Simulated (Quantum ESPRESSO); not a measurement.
# Cd2SeS (invented, CuAu-ordered zincblende type): band edges, effective masses and transport, part 3 of 6

Aim: where do the bands of Cd2SeS (invented, CuAu-ordered zincblende type) have their extrema, how heavy are electrons and holes, and what Seebeck coefficient follows?

Quantum ESPRESSO 7.5; DFT PBE, scalar-relativistic, plane waves, GBRV ultrasoft pseudopotentials.

So far, gap on the ground-state mesh (eV): step 2 (a first look on a coarse mesh) 0.798; step 3 (relaxing the structure) 0.684. The relaxed cell has a = 4.284, c = 6.058 Å (conventional setting).

## (4) Ground state

The self-consistent density of the unstrained cell, on which its band runs build.

File scf.in:

```
&CONTROL
  calculation = 'scf'
  prefix      = 'x'
  outdir      = './tmp'
  pseudo_dir  = './pseudo'
  tprnfor     = .true.
  tstress     = .true.
/
&SYSTEM
  ibrav       = 0
  nat         = 4
  ntyp        = 3
  ecutwfc     = 40.0
  ecutrho     = 240.0
  occupations = 'fixed'
  nbnd        = 20
/
&ELECTRONS
  conv_thr         = 1.0d-12
  mixing_beta      = 0.7
  electron_maxstep = 100
/
ATOMIC_SPECIES
 S      32.0600  S.upf
 Se     78.9710  Se.upf
 Cd    112.4140  Cd.upf
CELL_PARAMETERS angstrom
     4.284436244    0.000000000    0.000000000
     0.000000000    4.284436244    0.000000000
     0.000000000    0.000000000    6.058350992
ATOMIC_POSITIONS crystal
 S      0.000000000   0.000000000   0.000000000
 Se     0.500000000   0.500000000   0.500000000
 Cd     0.000000000   0.500000000   0.238029078
 Cd     0.500000000   0.000000000   0.761970922
K_POINTS automatic
 6 6 4 0 0 0
```

On the command line:

```console
> OMP_NUM_THREADS=1 mpirun -n 4 pw.x -nk 4 -in scf.in > scf.out
```

Output:

```text
[banner, memory and clock lines left out]
Program PWSCF v.7.5

     Message from routine setup:
     using ibrav=0 with symmetry is DISCOURAGED, use correct ibrav instead

     G-vector sticks info

     bravais-lattice index     =            0
     lattice parameter (alat)  =       8.0964  a.u.
     unit-cell volume          =     750.4788 (a.u.)^3
     number of atoms/cell      =            4
     number of atomic types    =            3
     number of electrons       =        36.00
     number of Kohn-Sham states=           20
     kinetic-energy cutoff     =      40.0000  Ry
     charge density cutoff     =     240.0000  Ry
     scf convergence threshold =      1.0E-12
     mixing beta               =       0.7000
     number of iterations used =            8  plain     mixing
     Exchange-correlation= SLA  PW   PBE  PBE
                           (   1   4   3   4   0   0   0)

     celldm(1)=   8.096411  celldm(2)=   0.000000  celldm(3)=   0.000000
     celldm(4)=   0.000000  celldm(5)=   0.000000  celldm(6)=   0.000000

     crystal axes: (cart. coord. in units of alat)
               a(1) = (   1.000000   0.000000   0.000000 )
               a(2) = (   0.000000   1.000000   0.000000 )
               a(3) = (   0.000000   0.000000   1.414037 )

     reciprocal axes: (cart. coord. in units 2 pi/alat)
               b(1) = (  1.000000  0.000000  0.000000 )
               b(2) = (  0.000000  1.000000  0.000000 )
               b(3) = (  0.000000  0.000000  0.707195 )

     PseudoPot. # 1 for S  read from file:
     ./pseudo/S.upf
     Pseudo is Ultrasoft + core correction, Zval =  6.0
     Using radial grid of  907 points,  6 beta functions with:
                l(1) =   0
                l(2) =   0
                l(3) =   1
                l(4) =   1
                l(5) =   2
                l(6) =   2
     Q(r) pseudized with  8 coefficients,  rinner =    1.300   1.300   1.300
                                                       1.300   1.300

     PseudoPot. # 2 for Se read from file:
     ./pseudo/Se.upf
     Pseudo is Ultrasoft + core correction, Zval =  6.0
     Using radial grid of  877 points,  6 beta functions with:
                l(1) =   0
                l(2) =   0
                l(3) =   1
                l(4) =   1
                l(5) =   2
                l(6) =   2
     Q(r) pseudized with  8 coefficients,  rinner =    1.300   1.300   1.300
                                                       1.300   1.300

     PseudoPot. # 3 for Cd read from file:
     ./pseudo/Cd.upf
     Pseudo is Ultrasoft + core correction, Zval = 12.0
     Using radial grid of  889 points,  6 beta functions with:
                l(1) =   0
                l(2) =   0
                l(3) =   1
                l(4) =   1
                l(5) =   2
                l(6) =   2
     Q(r) pseudized with  6 coefficients,  rinner =    1.000   1.000   1.000
                                                       1.000   1.000

     atomic species   valence    mass     pseudopotential
     S                 6.00    32.06000     S ( 1.00)
     Se                6.00    78.97100     Se( 1.00)
     Cd               12.00   112.41400     Cd( 1.00)

      8 Sym. Ops. (no inversion) found

   Cartesian axes

     site n.     atom                  positions (alat units)
         1        S      tau(   1) = (   0.0000000   0.0000000   0.0000000  )
         2        Se     tau(   2) = (   0.5000000   0.5000000   0.7070185  )
         3        Cd     tau(   3) = (   0.0000000   0.5000000   0.3365819  )
         4        Cd     tau(   4) = (   0.5000000   0.0000000   1.0774550  )

     number of k points=    30
                       cart. coord. in units 2pi/alat
        k(    1) = (   0.0000000   0.0000000   0.0000000), wk =   0.0138889
        k(    2) = (   0.0000000   0.0000000   0.1767988), wk =   0.0277778
        k(    3) = (   0.0000000   0.0000000  -0.3535976), wk =   0.0138889
        k(    4) = (   0.0000000   0.1666667   0.0000000), wk =   0.0555556
        k(    5) = (   0.0000000   0.1666667   0.1767988), wk =   0.1111111
        k(    6) = (   0.0000000   0.1666667  -0.3535976), wk =   0.0555556
        k(    7) = (   0.0000000   0.3333333   0.0000000), wk =   0.0555556
        k(    8) = (   0.0000000   0.3333333   0.1767988), wk =   0.1111111
        k(    9) = (   0.0000000   0.3333333  -0.3535976), wk =   0.0555556
        k(   10) = (   0.0000000  -0.5000000   0.0000000), wk =   0.0277778
        k(   11) = (   0.0000000  -0.5000000   0.1767988), wk =   0.0555556
        k(   12) = (   0.0000000  -0.5000000  -0.3535976), wk =   0.0277778
        k(   13) = (   0.1666667   0.1666667   0.0000000), wk =   0.0555556
        k(   14) = (   0.1666667   0.1666667   0.1767988), wk =   0.1111111
        k(   15) = (   0.1666667   0.1666667  -0.3535976), wk =   0.0555556
        k(   16) = (   0.1666667   0.3333333   0.0000000), wk =   0.1111111
[...]
k(   23) = (   0.3333333   0.3333333   0.1767988), wk =   0.1111111
        k(   24) = (   0.3333333   0.3333333  -0.3535976), wk =   0.0555556
        k(   25) = (   0.3333333  -0.5000000   0.0000000), wk =   0.0555556
        k(   26) = (   0.3333333  -0.5000000   0.1767988), wk =   0.1111111
        k(   27) = (   0.3333333  -0.5000000  -0.3535976), wk =   0.0555556
        k(   28) = (  -0.5000000  -0.5000000   0.0000000), wk =   0.0138889
        k(   29) = (  -0.5000000  -0.5000000   0.1767988), wk =   0.0277778
        k(   30) = (  -0.5000000  -0.5000000  -0.3535976), wk =   0.0138889

     Dense  grid:    47029 G-vectors     FFT dimensions: (  40,  40,  60)

     Smooth grid:    25739 G-vectors     FFT dimensions: (  36,  36,  48)

     Check: negative core charge=   -0.000001

     Initial potential from superposition of free atoms

     starting charge      34.9998, renormalised to      36.0000

     negative rho (up, down):  4.405E-02 0.000E+00
     Starting wfcs are   26 randomized atomic wfcs

     per-process dynamical memory:    69.8 Mb

     Self-consistent Calculation

     iteration #  1     ecut=    40.00 Ry     beta= 0.70
     Davidson diagonalization with overlap
     ethr =  1.00E-02,  avg # of iterations =  2.0

     Threshold (ethr) on eigenvalues was too large:
     Diagonalizing with lowered threshold

     Davidson diagonalization with overlap
     ethr =  5.50E-04,  avg # of iterations =  2.0

     negative rho (up, down):  4.244E-02 0.000E+00

     total energy              =    -297.24238182 Ry
     estimated scf accuracy    <       0.20271742 Ry

     iteration #  2     ecut=    40.00 Ry     beta= 0.70
     Davidson diagonalization with overlap
[...]
iteration #  9     ecut=    40.00 Ry     beta= 0.70
     Davidson diagonalization with overlap
     ethr =  1.32E-09,  avg # of iterations =  2.9

     negative rho (up, down):  4.399E-02 0.000E+00

     total energy              =    -297.33278648 Ry
     estimated scf accuracy    <          5.7E-09 Ry

     iteration # 10     ecut=    40.00 Ry     beta= 0.70
     Davidson diagonalization with overlap
     ethr =  1.59E-11,  avg # of iterations =  9.9

     negative rho (up, down):  4.399E-02 0.000E+00

     total energy              =    -297.33278651 Ry
     estimated scf accuracy    <          1.5E-09 Ry

     iteration # 11     ecut=    40.00 Ry     beta= 0.70
     Davidson diagonalization with overlap
     ethr =  4.09E-12,  avg # of iterations =  2.0

     negative rho (up, down):  4.399E-02 0.000E+00

     total energy              =    -297.33278651 Ry
     estimated scf accuracy    <          7.4E-11 Ry

     iteration # 12     ecut=    40.00 Ry     beta= 0.70
     Davidson diagonalization with overlap
     ethr =  2.05E-13,  avg # of iterations =  5.8

     negative rho (up, down):  4.399E-02 0.000E+00

     total energy              =    -297.33278651 Ry
     estimated scf accuracy    <          1.6E-11 Ry

     iteration # 13     ecut=    40.00 Ry     beta= 0.70
     Davidson diagonalization with overlap
     ethr =  1.00E-13,  avg # of iterations =  2.1

     negative rho (up, down):  4.399E-02 0.000E+00

     End of self-consistent calculation

          k = 0.0000 0.0000 0.0000 (  3227 PWs)   bands (ev):

    -7.3580  -6.8794  -2.7985  -2.7985  -2.7961  -2.6133  -2.5344  -2.5344
    -2.4331  -2.4323  -2.3675  -2.0698   1.0501   3.1116   3.1116   4.8514
     4.8978   4.8978   5.5820   8.2951

          k = 0.0000 0.0000 0.1768 (  3195 PWs)   bands (ev):

    -7.2897  -6.9466  -2.7655  -2.7655  -2.7546  -2.6028  -2.5769  -2.5769
    -2.4457  -2.4239  -2.3759  -2.2355   1.4871   3.3118   3.3118   3.7350
     4.6111   4.6111   6.8112   8.4779

          k = 0.0000 0.0000-0.3536 (  3224 PWs)   bands (ev):

    -7.1544  -7.0809  -2.6976  -2.6976  -2.6544  -2.6544  -2.6524  -2.6247
    -2.4670  -2.4102  -2.4059  -2.3896   2.4635   2.5199   3.6645   3.6645
     4.1779   4.1779   8.1147   8.1595

          k = 0.0000 0.1667 0.0000 (  3194 PWs)   bands (ev):

    -7.2966  -6.8812  -2.7820  -2.7682  -2.7462  -2.6219  -2.5540  -2.5231
    -2.4368  -2.4281  -2.3823  -2.0115   1.0823   2.7141   3.2522   3.7400
     4.5623   4.8332   6.6321   8.6532

          k = 0.0000 0.1667 0.1768 (  3202 PWs)   bands (ev):

    -7.2372  -6.9386  -2.7612  -2.7564  -2.6753  -2.6367  -2.5957  -2.5316
    -2.4378  -2.4261  -2.3837  -2.1602   1.3479   2.8890   3.1806   3.4277
     4.5958   4.6201   7.0611   8.7147

          k = 0.0000 0.1667-0.3536 (  3200 PWs)   bands (ev):

    -7.1228  -7.0510  -2.7191  -2.7025  -2.6927  -2.6640  -2.5454  -2.5366
    -2.4351  -2.4090  -2.3931  -2.3700   1.9646   2.1028   3.7232   3.7593
     4.0722   4.2410   8.0913   8.2153

          k = 0.0000 0.3333 0.0000 (  3200 PWs)   bands (ev):

    -7.1508  -6.9054  -2.7382  -2.7157  -2.6517  -2.6050  -2.5734  -2.4684
    -2.4447  -2.4120  -2.4052  -1.9982   1.1276   2.3022   2.5970   3.6070
     3.8123   4.6286   7.7744   8.9383

          k = 0.0000 0.3333 0.1768 (  3205 PWs)   bands (ev):

    -7.1166  -6.9364  -2.7321  -2.7235  -2.6704  -2.6396  -2.4797  -2.4584
    -2.4282  -2.4137  -2.4010  -2.0606   0.9718   1.8277   3.1099   3.7065
     4.2524   4.5203   7.4595   8.6195

          k = 0.0000 0.3333-0.3536 (  3210 PWs)   bands (ev):

[...]
4.1055   4.3729   7.6722   7.8267

          k = 0.0000-0.5000 0.0000 (  3208 PWs)   bands (ev):

[...]
3.8926   4.4168   8.6111   8.7358

          k = 0.0000-0.5000 0.1768 (  3200 PWs)   bands (ev):

[...]
3.9002   4.4294   7.9569   8.1250

          k = 0.0000-0.5000-0.3536 (  3244 PWs)   bands (ev):

[...]
4.1974   4.4420   7.3607   7.5544

          k = 0.1667 0.1667 0.0000 (  3205 PWs)   bands (ev):

[...]
4.3537   4.3901   7.2876   9.5320

          k = 0.1667 0.1667 0.1768 (  3201 PWs)   bands (ev):

[...]
4.0721   4.5909   7.5598   9.2608

          k = 0.1667 0.1667-0.3536 (  3192 PWs)   bands (ev):

[...]
4.1198   4.3496   8.4015   8.4487

          k = 0.1667 0.3333 0.0000 (  3198 PWs)   bands (ev):

[...]
3.7559   4.1086   8.1923   9.5234

          k = 0.1667 0.3333 0.1768 (  3200 PWs)   bands (ev):

[...]
k = 0.1667 0.3333-0.3536 (  3196 PWs)   bands (ev):

[...]
k = 0.1667-0.5000 0.0000 (  3220 PWs)   bands (ev):

[...]
k = 0.1667-0.5000 0.1768 (  3204 PWs)   bands (ev):

[...]
k = 0.1667-0.5000-0.3536 (  3200 PWs)   bands (ev):

[...]
k = 0.3333 0.3333 0.0000 (  3238 PWs)   bands (ev):

[...]
k = 0.3333 0.3333 0.1768 (  3206 PWs)   bands (ev):

[...]
3.5547   3.6430   8.8189   8.9908

          k = 0.3333 0.3333-0.3536 (  3206 PWs)   bands (ev):

[...]
3.7731   3.7912   9.0360   9.1232

          k = 0.3333-0.5000 0.0000 (  3222 PWs)   bands (ev):

[...]
3.1548   3.3702   8.4619   8.9005

          k = 0.3333-0.5000 0.1768 (  3228 PWs)   bands (ev):

[...]
3.3733   3.4935   8.7386   8.8521

          k = 0.3333-0.5000-0.3536 (  3192 PWs)   bands (ev):

    -6.9397  -6.8786  -2.6606  -2.6478  -2.6276  -2.5941  -2.4607  -2.4587
    -2.4188  -2.4170  -2.0277  -1.9771   1.0256   1.1322   2.6013   2.8477
     3.4124   3.4598   9.2313   9.3967

          k =-0.5000-0.5000 0.0000 (  3176 PWs)   bands (ev):

    -6.9090  -6.8506  -2.6157  -2.6157  -2.5556  -2.5340  -2.5340  -2.5116
    -2.3701  -2.3701  -2.1209  -2.0365   1.0373   1.0373   2.9927   3.1554
     3.1554   3.3010   8.0756   8.4781

          k =-0.5000-0.5000 0.1768 (  3228 PWs)   bands (ev):

    -6.9097  -6.8509  -2.6157  -2.6157  -2.6026  -2.5445  -2.5071  -2.5071
    -2.3880  -2.3880  -2.0412  -1.9804   1.0762   1.0762   2.8574   2.9884
     2.9884   3.0833   8.8451   9.0897

          k =-0.5000-0.5000-0.3536 (  3208 PWs)   bands (ev):

    -6.9103  -6.8512  -2.6394  -2.6157  -2.6157  -2.5721  -2.4621  -2.4621
    -2.4234  -2.4234  -1.9705  -1.9290   1.1205   1.1205   2.7308   2.8252
     2.8252   2.8890   9.8105   9.8105

     highest occupied, lowest unoccupied level (ev):     4.8978    5.5820

!    total energy              =    -297.33278651 Ry
     estimated scf accuracy    <          3.0E-13 Ry

     The total energy is the sum of the following terms:
     one-electron contribution =     -84.46667656 Ry
     hartree contribution      =      68.23696562 Ry
     xc contribution           =    -116.92599636 Ry
     ewald contribution        =    -164.17707921 Ry

     convergence has been achieved in  13 iterations

     negative rho (up, down):  4.399E-02 0.000E+00

     Forces acting on atoms (cartesian axes, Ry/au):

     atom    1 type  1   force =     0.00000000    0.00000000    0.00000000
     atom    2 type  2   force =     0.00000000    0.00000000    0.00000000
     atom    3 type  3   force =     0.00000000    0.00000000    0.00002018
     atom    4 type  3   force =     0.00000000    0.00000000   -0.00002018

     Total force =     0.000029     Total SCF correction =     0.000002

     Computing stress (Cartesian axis) and pressure

     negative rho (up, down):  4.399E-02 0.000E+00
          total   stress  (Ry/bohr**3)                   (kbar)     P=        0.85
   0.00000589  -0.00000000   0.00000000            0.87       -0.00        0.00
  -0.00000000   0.00000589   0.00000000           -0.00        0.87        0.00
   0.00000000   0.00000000   0.00000551            0.00        0.00        0.81

     XML data file, charge density, pseudopotentials, collected wavefunctions
```

Wall time 14 s (4 MPI ranks of AMD EPYC 9R14 (Zen 4), shared host); peak memory 0.12 GiB.

At this level the gap is 0.68 eV on the k-mesh of the self-consistent run, which can miss the band edges.

(Continued in part 4 of 6.)

[Launcher and loader lines and one remark on files are left out of these logs.]

[Logs are printed without paths, hosts, clocks, repeated set-up lines and the standing remarks that a program may print on its own settings, such as how far it seeks lower states.]

[Hosts, paths, dates, database ids (printed as entryN), source tags and the programs' standing remarks are cut or masked in the printed files.]
